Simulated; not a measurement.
# Simulated STM of Co monolayer on Ru(0001), started antiferromagnetic, part 2 of 3

What would an STM show on Co monolayer on Ru(0001), started antiferromagnetic at several biases?

Plane-wave DFT, PBE, built-in PAW (the session's first sound run).

So far, work function, upper face (eV): step 2 (relaxation) 4.60.

In doubt: warnings of the run leave room for a lower electronic state, so energies may not be the lowest and differences between runs may mislead.

## (3) Images and spectra

This step: plane-wave DFT, PBE, built-in PAW; Tersoff-Hamann images.

In the Tersoff-Hamann model the current follows the density of the states between the Fermi level and the bias, at the tip's place. That density is a faint tail, so the mesh is dense, empty bands are added and converged tightly, and narrow windows give the spectrum.

File input.yaml:

```yaml
crystal:
  lattice:
    - [5.4, 0.0, 0.0]
    - [1.35, 2.3382685902, 0.0]
    - [0.0, 0.0, 25.3778410959]
  atoms:
    - { symbol: Ru, position: [0.0, 0.0, 0.3349378684] }
    - { symbol: Ru, position: [0.5, 0.0, 0.3349378684] }
    - { symbol: Ru, position: [0.33333333, 0.66666667, 0.4192003551] }
    - { symbol: Ru, position: [0.83333333, 0.66666667, 0.4192003551] }
    - { symbol: Ru, position: [0.0003594077, -0.0003594077, 0.5041862986] }
    - { symbol: Ru, position: [0.5003594236, -0.0003594236, 0.5041862992] }
    - { symbol: Ru, position: [0.3331612335, 0.6668387665, 0.5886632987] }
    - { symbol: Ru, position: [0.8331612962, 0.6668387038, 0.5886633172] }
    - { symbol: Co, position: [0.0007321365, -0.0007321365, 0.6664608023], spin: 3.0 }
    - { symbol: Co, position: [0.5007321363, -0.0007321363, 0.6664607436], spin: -3.0 }
magnetization:
  spin_polarized: true
kpoints:
  mp_grid: { grid: [12, 24, 1] }
hamiltonian:
  xc: pbe
scf:
  occupations: { method: fermi_dirac, width: 0.05 }
  convergence: { dr2_threshold: 1.0e-09 }
  n_extra_bands: 22
efield:
  axis: 3
  dipole_correction: true
  ramp_position: 0.97
  ramp_width: 0.06
output:
  band_densities:
    - { e_range: [-0.1, 0] }
    - { e_range: [-0.5, 0] }
    - { e_range: [-1.0, 0] }
    - { e_range: [0, 0.1] }
    - { e_range: [0, 0.5] }
    - { e_range: [0, 1.0] }
    - { e_range: [-2.0, -1.8] }
    - { e_range: [-1.8, -1.6] }
    - { e_range: [-1.6, -1.4] }
    - { e_range: [-1.4, -1.2] }
    - { e_range: [-1.2, -1.0] }
    - { e_range: [-1.0, -0.8] }
    - { e_range: [-0.8, -0.6] }
    - { e_range: [-0.6, -0.4] }
    - { e_range: [-0.4, -0.2] }
    - { e_range: [-0.2, 0.0] }
    - { e_range: [0.0, 0.2] }
    - { e_range: [0.2, 0.4] }
    - { e_range: [0.4, 0.6] }
    - { e_range: [0.6, 0.8] }
    - { e_range: [0.8, 1.0] }
    - { e_range: [1.0, 1.2] }
    - { e_range: [1.2, 1.4] }
    - { e_range: [1.4, 1.6] }
    - { e_range: [1.6, 1.8] }
    - { e_range: [1.8, 2.0] }
  band_residual_tolerance: 0.0001
  dos: { projected: true, e_range: [-5, 4] }
  write_potential: true
  write_density: true
  volumetric_format: npy
```

Launch:

```sh
> dft run input.yaml --threads 4 --pin off --max-ram 6144MiB --backend cpu --events-out ev --progress --plain --runs-dir out
```

Numbers of over 12 decimals in the logs are rounded to 6 here.

Log:

```text
[...]
Crystal: 10 atoms, lattice volume = 320.437 Å³
Basis set: ecut = 420 eV, 6271 PW (Γ)
Bands: 103, of which v1, the nominal top of the filled ones, is band 81 counted from 1 (80 counted from 0)
Symmetry: 2 space group operations
k-points: 85 of 288 (time reversal used)
[...]
Starting moments: Σ|m| = 6 μB on 2 of 10 sites
[...]
SCF iter   1: F=—  HF=-57281.562877 eV  |F-HF|=—  |Δ(HF+E_count)|=         —  Δρ=5.56e-2 (↑5.56e-2 ↓5.56e-2)  dr2=4.67e1  dr2_m=4.83e0  M=0.000 μB ∫|m|=3.807 μB  β_m=0.30  ethr=3.10e-3  p=0.000 e·Å  D=6.00e-7 V/Å  ΔV_dip=-0.00 eV  dr2_dipole=1.41e1  V_vac-E_F(+/−)=6.07/6.07 eV  ⟨swp⟩=7.9  Hψ=76334  notcnv=0  defer=415
[...]
SCF iter  17: F=-57277.245306 eV  HF=-57277.245306 eV  |F-HF|=1.46e-10  |Δ(HF+E_count)|=  1.46e-11  Δρ=1.67e-7 (↑1.67e-7 ↓1.64e-7)  dr2=7.12e-10  dr2_m=3.41e-11  M=0.000 μB ∫|m|=3.590 μB  ethr=1.00e-12  p=0.032 e·Å  D=1.81e-2 V/Å  ΔV_dip=-0.46 eV  dr2_dipole=3.40e-10  V_vac-E_F(+/−)=4.58/5.04 eV  ⟨swp⟩=14.6  Hψ=78791  notcnv=0
SCF 1 converged in 17 iterations: F = -57277.245306 eV  dr2 = 7.12e-10
[...]
solved again in the potential of the output density, not every published eigenvalue holds within its bar: in spin ↑, 1507 eigenvalues moved, the lowest at band 0; the one that moved furthest (k=84, band 11), published at -52.562 eV, moved by -0.00026 eV, against a bar of 0.00014 eV; in spin ↓, 1507 eigenvalues moved, the lowest at band 0; the one that moved furthest (k=84, band 11), published at -52.562 eV, moved by  [...]
[...]
NSCF: frozen V_eff on 62 k-points
efield: sawtooth ramp at fractional position 0.9700 (kept from the solve that this one continues, or follows in the run), width 0.0600; the density the first Hamiltonian is built on has a dipole p = 0.032 e·Å; the dipole correction subtracts the counter field D = 1.81e-2 V/Å, which shifts the + side's vacuum level by -0.46 eV against the − side's; the planar-averaged density in the ramp window peaks in size at 5.5e-6 e/Å³
SCF converged after 17 iterations
Magnetization: 0.0000 μB (81.0000 up, 81.0000 down)
Absolute magnetization: 3.5941 μB (∫|ρ↑−ρ↓|, with the PAW one-centre terms)
[...]
Per-site moments (μB) at R_I (Å): [(0.015969, 1.091587), (-0.015969, 1.091587), (0.015439, 1.091587), (-0.015439, 1.091587), (0.033325, 1.092800), (-0.033325, 1.092800), (-0.037051, 1.036584), (0.037050, 1.036584), (1.512816, 1.036584), (-1.512814, 1.036584)]
Free energy (F): -57277.245306 eV
[...]
Internal energy: -57277.138972 eV  (E = F + TS)
E sigma→0 (E₀):  -57277.192139 eV
Entropy (-TS):   -0.106334 eV (-10.633 meV/atom)
Fermi energy:    6.475886 eV
Dipole field:    D = 0.018125 V/Å  (p = 0.032096 e·Å, saw-weighted, corrected)
Work function:   Φ+ = 4.5802 eV   Φ− = 5.0401 eV
[...]
--- Band table (eV; the first three rows and the last of 170) ---
  k-point 0 ↑: bands = [... 77 lower, 6.0534, 6.0716, 6.6384, 6.7242, 6.7443, 6.8253, 6.8475, 6.9257, ... 18 higher]
  k-point 1 ↑: bands = [... 77 lower, 6.0257, 6.0702, 6.4868, 6.5694, 6.6971, 6.7434, 6.8124, 6.9567, ... 18 higher]
  k-point 2 ↑: bands = [... 77 lower, 5.9445, 6.0213, 6.1802, 6.3149, 6.4384, 6.6083, 6.7174, 6.7936, ... 18 higher]
  k-point 84 ↓: bands = [... 77 lower, 6.1633, 6.2842, 6.4988, 6.5400, 6.7838, 6.8369, 7.2873, 7.4429, ... 18 higher]
--- Band densities, each state counted as filled ---
  window                                       electrons  max residual (eV)  cut levels
  e_range: [-0.1, 0]                 0.680556 + 0.680556             3.2e-6           0
  e_range: [-0.5, 0]                 2.906250 + 2.906250             3.2e-6           0
  e_range: [-1, 0]                   6.225694 + 6.225694             3.2e-6           0
  e_range: [0, 0.1]                  0.722222 + 0.722222             5.6e-6           0
  e_range: [0, 0.5]                  3.586806 + 3.586806             2.3e-5           0
  e_range: [0, 1]                    6.947917 + 6.947917             4.9e-5           0
  e_range: [-2, -1.8]                2.236111 + 2.236111             2.4e-6           0
  e_range: [-1.8, -1.6]              1.770833 + 1.770833             2.8e-6           0
  e_range: [-1.6, -1.4]              1.572917 + 1.572917             2.6e-6           0
  e_range: [-1.4, -1.2]              1.427083 + 1.427083             2.4e-6           0
  e_range: [-1.2, -1]                1.486111 + 1.486111             2.2e-6           0
  e_range: [-1, -0.8]                1.527778 + 1.527778             2.3e-6           0
  e_range: [-0.8, -0.6]              0.993056 + 0.993056             2.3e-6           0
  e_range: [-0.6, -0.4]              1.437500 + 1.437500             2.5e-6           0
  e_range: [-0.4, -0.2]              1.027778 + 1.027778             2.5e-6           0
  e_range: [-0.2, 0]                 1.239583 + 1.239583             3.2e-6           0
  e_range: [0, 0.2]                  1.336806 + 1.336806             9.7e-6           0
  e_range: [0.2, 0.4]                1.531250 + 1.531250             8.6e-6           0
  e_range: [0.4, 0.6]                1.225694 + 1.225694             3.1e-5           0
  e_range: [0.6, 0.8]                1.256944 + 1.256944             4.9e-5           0
  e_range: [0.8, 1]                  1.597222 + 1.597222             4.6e-5           0
  e_range: [1, 1.2]                  1.329861 + 1.329861             3.0e-5           0
  e_range: [1.2, 1.4]                1.940972 + 1.940972             3.3e-5           0
  e_range: [1.4, 1.6]                1.079861 + 1.079861             3.5e-5           0
  e_range: [1.6, 1.8]                0.944444 + 0.944444             3.1e-5           0
  e_range: [1.8, 2]                  0.347222 + 0.347222             2.1e-5           0
```

It took 9.6 min on 4 threads of Arm Neoverse V1, shared host; peak memory 5.2 GiB.

Numbers from this step:

```
energy at zero smearing        : -57277.1921 eV
work function, upper face      : 4.580 eV
work function, lower face      : 5.040 eV
dipole along the normal        : 0.03210 e·Å
decay constant at -0.1 V       : 1.071 Å⁻¹
decay constant at -0.5 V       : 1.116 Å⁻¹
decay constant at -1 V         : 1.176 Å⁻¹
decay constant at +0.1 V       : 1.062 Å⁻¹
decay constant at +0.5 V       : 1.076 Å⁻¹
decay constant at +1 V         : 1.046 Å⁻¹
step between the vacuum levels : -0.4600 eV
```

Tip height over the top atom over a1 and a2. Constant current at the density 3.046e-05 e/Å^3, sample bias +0.1 V, tip polarisation 0.4 along the up spin.

Ten even steps from '0' (3.488 Å) to '9' (3.518 Å):
```
99975322222211012479
99975322222211002468
99975322222210001368
99875322222211001357
89875322222211001257
88875322222211001246
78765322222211001246
77765322222211001245
77654322222211111245
77654322222211112345
77654322222211112356
77654222222211122456
77653222222211123467
87653222222211123567
88653222222211123578
98754222222211123578
99754222222211123579
99864222222211123579
99864322222211113579
99875322222211012579
```
Columns: a1 from 0 to 0.95; rows upwards: a2 from 0 to 0.95.

Tip height over the top atom over a1 and a2. Constant current at the density 3.511e-05 e/Å^3, sample bias -0.1 V, tip polarisation 0.4 along the up spin.

Values in Å, 12 rows by 16 columns, each cell a mean:
```
3.518 3.513 3.504 3.495 3.487 3.483 3.483 3.485 3.489 3.493 3.497 3.501 3.508 3.513 3.518 3.520
3.517 3.512 3.505 3.496 3.488 3.484 3.484 3.486 3.490 3.493 3.497 3.500 3.506 3.511 3.516 3.518
3.515 3.510 3.504 3.496 3.488 3.485 3.485 3.487 3.491 3.494 3.497 3.500 3.505 3.509 3.513 3.516
3.512 3.508 3.502 3.495 3.488 3.486 3.486 3.488 3.492 3.495 3.498 3.501 3.505 3.508 3.512 3.513
3.510 3.506 3.500 3.494 3.487 3.485 3.486 3.488 3.492 3.496 3.500 3.503 3.506 3.509 3.511 3.513
3.509 3.504 3.498 3.491 3.486 3.484 3.485 3.488 3.493 3.497 3.500 3.504 3.508 3.510 3.512 3.513
3.510 3.504 3.496 3.490 3.484 3.484 3.484 3.487 3.493 3.497 3.501 3.505 3.510 3.513 3.515 3.514
3.511 3.504 3.496 3.489 3.483 3.482 3.483 3.487 3.492 3.497 3.501 3.506 3.511 3.515 3.517 3.516
3.513 3.506 3.497 3.489 3.483 3.481 3.483 3.486 3.491 3.496 3.501 3.506 3.512 3.516 3.519 3.518
3.516 3.508 3.499 3.490 3.483 3.481 3.482 3.485 3.490 3.495 3.500 3.505 3.512 3.517 3.520 3.520
3.518 3.510 3.501 3.492 3.484 3.481 3.482 3.484 3.489 3.494 3.499 3.504 3.511 3.516 3.520 3.521
3.518 3.512 3.503 3.494 3.485 3.482 3.482 3.485 3.489 3.493 3.498 3.503 3.509 3.515 3.519 3.521
```
Columns: a1 from 0 to 0.95; rows upwards: a2 from 0 to 0.95.

Tip height over the top atom over a1 and a2. Constant current at the density 6.712e-05 e/Å^3, sample bias -0.5 V, tip polarisation 0.4 along the up spin.

Values in Å, 12 rows by 16 columns, each cell a mean:
```
3.526 3.522 3.515 3.507 3.496 3.487 3.478 3.472 3.470 3.473 3.481 3.491 3.504 3.514 3.522 3.526
3.524 3.521 3.516 3.508 3.498 3.489 3.481 3.476 3.472 3.475 3.481 3.490 3.501 3.511 3.519 3.524
3.522 3.519 3.515 3.508 3.499 3.491 3.484 3.479 3.476 3.477 3.482 3.490 3.499 3.508 3.516 3.521
3.519 3.517 3.512 3.507 3.499 3.492 3.487 3.483 3.481 3.482 3.485 3.492 3.500 3.507 3.514 3.518
3.517 3.514 3.510 3.504 3.497 3.491 3.487 3.484 3.484 3.485 3.489 3.495 3.502 3.508 3.513 3.517
3.515 3.512 3.507 3.502 3.495 3.490 3.486 3.485 3.485 3.488 3.492 3.498 3.505 3.511 3.515 3.517
3.516 3.511 3.506 3.499 3.492 3.487 3.483 3.483 3.485 3.489 3.494 3.501 3.509 3.514 3.518 3.518
3.517 3.512 3.505 3.497 3.489 3.483 3.480 3.480 3.483 3.488 3.495 3.502 3.511 3.517 3.520 3.521
3.520 3.514 3.506 3.498 3.488 3.481 3.477 3.476 3.479 3.485 3.494 3.502 3.512 3.519 3.523 3.524
3.523 3.517 3.508 3.499 3.488 3.480 3.474 3.471 3.475 3.482 3.491 3.501 3.512 3.520 3.524 3.526
3.525 3.519 3.511 3.502 3.490 3.480 3.473 3.470 3.471 3.478 3.487 3.498 3.510 3.519 3.525 3.527
3.526 3.521 3.513 3.504 3.493 3.483 3.475 3.470 3.470 3.475 3.484 3.495 3.508 3.517 3.524 3.527
```
Columns: a1 from 0 to 0.95; rows upwards: a2 from 0 to 0.95.

Tip height over the top atom over a1 and a2. Constant current at the density 1.414e-04 e/Å^3, sample bias -1 V, tip polarisation 0.4 along the up spin.

Values in Å, 12 rows by 16 columns, each cell a mean:
```
3.544 3.540 3.530 3.517 3.497 3.480 3.465 3.454 3.450 3.454 3.466 3.482 3.503 3.520 3.533 3.542
3.542 3.539 3.531 3.518 3.499 3.483 3.468 3.457 3.452 3.455 3.466 3.481 3.500 3.517 3.530 3.539
3.540 3.537 3.530 3.518 3.500 3.485 3.471 3.460 3.454 3.458 3.467 3.481 3.499 3.514 3.527 3.537
3.536 3.534 3.527 3.517 3.500 3.486 3.473 3.463 3.458 3.461 3.470 3.483 3.499 3.513 3.525 3.533
3.534 3.531 3.524 3.514 3.499 3.485 3.473 3.465 3.461 3.464 3.472 3.485 3.501 3.514 3.525 3.531
3.532 3.528 3.521 3.511 3.497 3.484 3.472 3.465 3.463 3.467 3.476 3.488 3.504 3.517 3.526 3.531
3.533 3.528 3.519 3.508 3.493 3.480 3.470 3.463 3.462 3.468 3.477 3.491 3.508 3.520 3.529 3.533
3.534 3.528 3.519 3.507 3.491 3.478 3.467 3.460 3.460 3.467 3.478 3.492 3.509 3.522 3.532 3.536
3.537 3.530 3.520 3.507 3.490 3.476 3.464 3.457 3.457 3.464 3.477 3.492 3.511 3.525 3.535 3.539
3.541 3.534 3.523 3.508 3.490 3.475 3.462 3.454 3.453 3.461 3.474 3.491 3.510 3.525 3.536 3.542
3.543 3.537 3.525 3.511 3.492 3.476 3.462 3.452 3.451 3.458 3.471 3.488 3.509 3.525 3.537 3.543
3.544 3.539 3.528 3.514 3.494 3.478 3.463 3.453 3.449 3.456 3.468 3.485 3.507 3.523 3.536 3.543
```
Columns: a1 from 0 to 0.95; rows upwards: a2 from 0 to 0.95.

Density over a1 and a2. Constant height 3.5 Å over the top atom, sample bias +0.1 V.

Ten even steps from '0' (3.00 × 1e-5 e/Å³) to '9' (3.10 × 1e-5 e/Å³):
```
99742113689974211368
99742013589974201358
99742002579974200257
88742002478874200247
88642001468864200146
77642001357764200135
67642001356764200135
66542001256654200125
66532101346653210134
55432112355543211235
65432112456543211245
65432123456543212345
66431123566643112356
76431124577643112457
87531124678753112467
87532124688753212468
98632124789863212478
98642124799864212479
99642124799964212479
99742124699974212469
```
Columns: a1 from 0 to 0.95; rows upwards: a2 from 0 to 0.95.

The local density of states 4 A over the top atom by energy, zero at the Fermi level; values in e/(Å³ eV):

```csv
energy (eV),mean over the cell,over the first top atom,over the second top atom,over Co (atom 9),over Ru (atom 7)
-1.90,6.8e-6,6.5e-6,6.5e-6,6.5e-6,7.1e-6
-1.70,8.1e-6,7.8e-6,7.8e-6,7.8e-6,8.4e-6
-1.50,1.7e-5,1.7e-5,1.7e-5,1.7e-5,1.8e-5
-1.30,1.6e-5,1.5e-5,1.5e-5,1.5e-5,1.6e-5
-1.10,2.4e-5,2.4e-5,2.4e-5,2.4e-5,2.4e-5
-0.90,4.5e-5,4.4e-5,4.4e-5,4.4e-5,4.5e-5
-0.70,2.8e-5,2.8e-5,2.8e-5,2.8e-5,2.8e-5
-0.50,5.4e-5,5.4e-5,5.4e-5,5.4e-5,5.4e-5
-0.30,2.3e-5,2.3e-5,2.3e-5,2.3e-5,2.3e-5
-0.10,7.0e-5,7.0e-5,7.0e-5,7.0e-5,7.0e-5
-0.05,1.2e-4,1.2e-4,1.2e-4,1.2e-4,1.2e-4
0.05,1.1e-4,1.1e-4,1.1e-4,1.1e-4,1.1e-4
0.10,7.3e-5,7.4e-5,7.4e-5,7.4e-5,7.3e-5
0.30,8.0e-5,8.1e-5,8.1e-5,8.1e-5,8.0e-5
0.50,1.2e-4,1.2e-4,1.2e-4,1.2e-4,1.2e-4
0.70,1.0e-4,1.0e-4,1.0e-4,1.0e-4,1.0e-4
0.90,1.3e-4,1.3e-4,1.3e-4,1.3e-4,1.3e-4
1.10,1.3e-4,1.3e-4,1.3e-4,1.3e-4,1.2e-4
1.30,8.2e-5,8.3e-5,8.3e-5,8.3e-5,8.1e-5
1.50,1.6e-4,1.6e-4,1.6e-4,1.6e-4,1.6e-4
1.70,9.8e-5,9.9e-5,9.9e-5,9.9e-5,9.8e-5
1.90,1.9e-4,1.9e-4,1.9e-4,1.9e-4,1.9e-4
```

The spin polarisation of the vacuum states at 4 A by energy, zero at the Fermi level:

```csv
energy (eV),mean over the cell,over the first top atom,over the second top atom,over Co (atom 9),over Ru (atom 7)
-1.90,3.6e-7,0.177,-0.177,0.177,-0.169
-1.70,-4.5e-7,0.149,-0.149,0.149,-0.0921
-1.50,3.1e-7,0.0813,-0.0812,0.0813,0.0491
-1.30,3.1e-7,0.201,-0.201,0.201,-0.0159
-1.10,-6.0e-7,0.355,-0.355,0.355,-0.120
-0.90,3.7e-8,0.360,-0.360,0.360,-0.159
-0.70,7.8e-7,0.321,-0.321,0.321,-0.140
-0.50,3.3e-7,0.310,-0.310,0.310,-0.0597
-0.30,7.7e-8,0.173,-0.173,0.173,9.5e-4
-0.10,1.4e-6,0.0754,-0.0754,0.0754,-0.0577
-0.05,1.1e-6,0.0619,-0.0619,0.0619,-0.0501
0.05,2.2e-6,0.0453,-0.0453,0.0453,0.00360
0.10,1.9e-6,0.00307,-0.00307,0.00307,0.00120
0.30,-1.2e-6,-0.248,0.248,-0.248,0.0860
0.50,-1.4e-6,-0.190,0.190,-0.190,0.0698
0.70,7.3e-7,-0.0996,0.0996,-0.0996,0.0460
0.90,1.5e-7,-0.0683,0.0683,-0.0683,0.0495
1.10,-1.2e-6,-0.0552,0.0552,-0.0552,0.0643
1.30,-3.2e-7,-0.0480,0.0480,-0.0480,0.0402
1.50,-3.3e-7,0.00684,-0.00684,0.00684,-0.00976
1.70,-1.2e-7,0.00734,-0.00734,0.00734,0.00854
1.90,-1.6e-7,0.00568,-0.00568,0.00568,-0.0104
```

States from -0.1 to 0 eV. The planar mean of the window's density by height over the top atom:

```csv
height over the top atom (Å),planar mean of the window's density (e/Å³)
1.50,0.00161
1.75,0.00106
2.00,6.8e-4
2.25,4.3e-4
2.50,2.6e-4
2.75,1.6e-4
3.00,9.8e-5
3.25,5.9e-5
3.50,3.5e-5
3.75,2.1e-5
4.00,1.2e-5
4.25,7.1e-6
4.50,4.1e-6
4.75,2.4e-6
5.00,1.4e-6
5.25,7.8e-7
5.50,4.4e-7
5.75,2.5e-7
6.00,1.4e-7
6.25,8.2e-8
6.50,4.7e-8
6.75,2.7e-8
```

Projected DOS per atom over height of the atomic layer and energy from the Fermi level. Layers: Ru2 Ru2 Ru2 Ru2 Co2 from below.

Ten even steps from '_' (0.11 states/eV) to '@' (3.21 states/eV), each cell a mean:
```
__________
__________
__________
__________
__________
::::::..__
==****==..
========--
----::--++
==--::--**
==::..::++
--..::::**
==::----**
++------##
%%======@@
++====--##
====++====
..::----==
==--==--::
::::::--__
--==::==__
==++--**..
```
Columns: height of the atomic layer (Å) from 8.5 to 16.9; rows upwards: energy from the Fermi level (eV) from -4.97 to 3.92.

Spin density in the ca plane at fractional y = 0.000, with atoms of Ru and Co within 0.2 Å of it.

Ten even steps from '0' (-4.2 e/Å³) to '9' (4.5 e/Å³), each cell a mean:
```
44444444444444444444444567554444444444444444
44444444444444444444444455444444444444444444
44444444444444444444444444444444444444444444
44444444444444444444444444444444444444444444
44444444444444444444444444444444444444444444
44444444444444444444444443444444444444444444
44444444444444444444444420344444444444444444
44444444444444444444444432344444444444444444
44444444444444444444444444444444444444444444
44444444444444444444444444444444444444444444
44444444444444444444444444444444444444444444
44444444444444444444444444444444444444444444
44444444444444444444444455544444444444444444
44444444444444444444444579654444444444444444
```
Columns run along c (16.0 Å, from fractional 0.31 to 0.94 of the cell), rows up along a (5.4 Å). Atoms in or near the plane, at fractional coordinates: Ru at (0.33, 0.00), Ru at (0.33, 0.50), Ru at (0.50, 0.00), Ru at (0.50, 0.50), Co at (0.67, 0.00), Co at (0.67, 0.50).

Band density in the ca plane at fractional y = 0.000, with atoms of Ru and Co within 0.2 Å of it.

Ten steps, logarithmic in the rise over the least value, from '0' (0.00 Å⁻³) to '9' (0.54 Å⁻³), each cell a mean:
```
45553000000123331000000378621000000000000000
23331001110112211011110134311000000000000000
11110012211001100112221011110000000000000000
11000022221000000122221001110000000000000000
22221011111012210011110123210000000000000000
34442000000123321000000257521000000000000000
45553000000134431000001389731000000000000000
45553000000123331000000378621000000000000000
33331001110112211011110134311000000000000000
11110012211001100112221011110000000000000000
11000022221000000122221001110000000000000000
22221011111012210011110123210000000000000000
34442000000123321000000256421000000000000000
45553000000134431000001389731000000000000000
```
Columns run along c (16.0 Å, from fractional 0.31 to 0.94 of the cell), rows up along a (5.4 Å). Atoms in or near the plane, at fractional coordinates: Ru at (0.33, 0.00), Ru at (0.33, 0.50), Ru at (0.50, 0.00), Ru at (0.50, 0.50), Co at (0.67, 0.00), Co at (0.67, 0.50).

(Part 2 of 3 ends here.)

[Logs are printed without paths, hosts, clocks, repeated set-up lines and the standing remarks that a program may print on its own settings, such as how far it seeks lower states.]

[Hosts, paths, dates, database ids (printed as entryN), source tags and the programs' standing remarks are cut or masked in the printed files.]
